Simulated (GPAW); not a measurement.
Two runs on BTe (GaSe-type monolayer).

The cell holds 4 atoms: 2 B and 2 Te. Cell: a = 3.554 Å, b = 3.554 Å, c = 14.500 Å, α = 90.0°, β = 90.0°, γ = 120.0°. Vacuum lies along c.

```
B Te
1.0
     3.55373    0.00000    0.00000
    -1.77686    3.07762    0.00000
     0.00000    0.00000   14.50000
B Te
2 2
Direct
  0.33333 0.66667 0.55902
  0.33333 0.66667 0.44098
  0.66667 0.33333 0.63195
  0.66667 0.33333 0.36805
```

The structure was relaxed with PBE. The runs that relaxed it are not among those shown. Spin-orbit coupling is left out unless a run names it.

The first (GPAW, one-shot HSE06 on PBE, PAW, 9×9×1 mesh, static) moved the gap on the mesh from 1.52 eV to 2.06 eV.

Question: What gap does the second give (GPAW, one-shot PBE0 on PBE, PAW, 9×9×1 mesh, static)?

2.72 eV, that is +0.65 eV from the first. A hybrid holds a fixed share of exchange, and no screening is computed.

Wall times in the study that this comes from, which may hold more runs than are used here (GPAW, BTe, 4 atoms, cutoff 600 eV), all on 4 MPI ranks of Arm Neoverse V1, shared host:

| run | level | k-mesh | wall time |
| --- | --- | --- | --- |
| SCF | PBE | 12×12×1 | 13 s |
| hybrid levels | HSE06 on PBE | 9×9×1 | 5.4 s |
| hybrid levels | PBE0 on PBE | 9×9×1 | 6.6 s |

Each time is that of one step. Some steps read the files of earlier runs, which need not all be listed here.

[Paths, hosts, dates, memory and timing lines, banners, echoed tables and standing remarks are left out of the program output.]

[Logs are printed without paths, hosts, clocks, repeated set-up lines and the standing remarks that a program may print on its own settings, such as how far it seeks lower states.]

[Runs of the session that timed out or met a known fault of the program may be left out.]

[Hosts, paths, dates, database ids (printed as entryN), source tags and the programs' standing remarks are cut or masked in the printed files.]
